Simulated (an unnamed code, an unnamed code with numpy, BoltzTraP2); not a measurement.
# KMgI3 (invented, perovskite type): Seebeck coefficient, 600 K against p-type doping, fitted and tested on a withheld row

System: KMgI3 (invented, perovskite type), 1 K, 1 Mg and 3 I in the cell, space group Pm-3m. Cell as run: a = 5.854, b = 5.854, c = 5.854 Å, angles 90.0, 90.0, 90.0°, 5 atoms. From the study “Carriers in KMgI3 (invented, perovskite type)”.

Method: DFT PBE, scalar-relativistic, plane waves, PAW (unnamed code). Settings shared by all rows: cutoff 420 eV. The valence top is 3-fold degenerate, so holes have several branches whose masses depend on direction. Spin–orbit coupling, left out here, would split a branch off, which lowers the hole density of states and the p-type Seebeck coefficient. Semilocal functionals usually give gaps that are too small, and light masses that are too light along with them. Spin–orbit coupling is left out, which can shift and split bands of the heavier elements. The structure was built on a prototype and is not known to exist; its stability against other structures was not tested.

Boltzmann transport in rigid bands with a constant relaxation time, without phonon drag. Mean of the diagonal.

The table, with one value held back:

```
p-type doping (cm⁻³)  Seebeck coefficient, 600 K (μV/K)
            1.000e17                              937.0
            1.000e18                              739.1
            3.000e18                                  ?
            1.000e19                              540.7
            3.000e19                              446.1
            1.000e20                              342.6
            3.000e20                              248.6
            1.000e21                              148.3
```

Choose a law, fit it, and give the withheld Seebeck coefficient, 600 K (p-type doping = 3.000e18 cm⁻³).

**Law.** For a non-degenerate semiconductor the Seebeck coefficient moves by (k/e) ln 10 = 198 μV/K for each decade of carriers, a straight line in log10 n. Only rows with |S| over 200 μV/K (a picked bound, near the onset of degeneracy) and past any maximum of |S| are used. In symbols, S = c0 + c1 log10 n, with Seebeck coefficient, 600 K in μV/K.

**Fit.** Least squares on 6 rows: the means are 18.9923 for log10 n and 542.35 for the value; the sums about the means are Sxx = 8.40871 and Sxy = -1665.58. So c1 = Sxy/Sxx = -198.078 and c0 = 542.35 − c1 × 18.9923 = 4304.31.

```
p-type doping (cm⁻³)  log10 n  computed     fit  computed − fit
            1.000e17       17     937.0  936.98            0.02
            1.000e18       18     739.1  738.91            0.19
            1.000e19       19     540.7  540.83           -0.13
            3.000e19   19.477     446.1  446.34           -0.24
            1.000e20       20     342.6  342.75           -0.15
            3.000e20   20.477     248.6  248.27            0.33
```

The slope is -198 μV/K a decade, 100 % of the non-degenerate 198.

**Prediction.** At p-type doping = 3.000e18 cm⁻³, log10 n = 18.477, so the law predicts 644.42 μV/K. The computed value is 644.5 μV/K, 0.08 above the prediction (under 0.1 % of it). The row lies between fitted rows, so this is an interpolation. The miss is smaller than the rms residual of the fit, 0.20.

Wall times in the study that this comes from, which may hold more runs than are used here (unnamed code, PBE, KMgI3, 5 atoms, cutoff 420 eV), all on 4 threads of AMD EPYC 9R45 (Zen 5), shared host:

| run | k-mesh | dense mesh | runs | wall time |
| --- | --- | --- | --- | --- |
| SCF | 4×4×4 | – | 1 | 0.56 s |
| cell relaxation | 6×6×6 | – | 2 | 2 to 3.7 s each |
| SCF, dense-mesh levels and bands, from a saved state | 6×6×6 | 8×8×8 | 1 | 2.5 s |
| SCF and states at listed k-points, from a saved state | 6×6×6 | – | 1 | 5 s |

[Launcher and loader lines and one remark on files are left out of these logs.]

[Logs are printed without paths, hosts, clocks, repeated set-up lines and the standing remarks that a program may print on its own settings, such as how far it seeks lower states.]

[Hosts, paths, dates, database ids (printed as entryN), source tags and the programs' standing remarks are cut or masked in the printed files.]
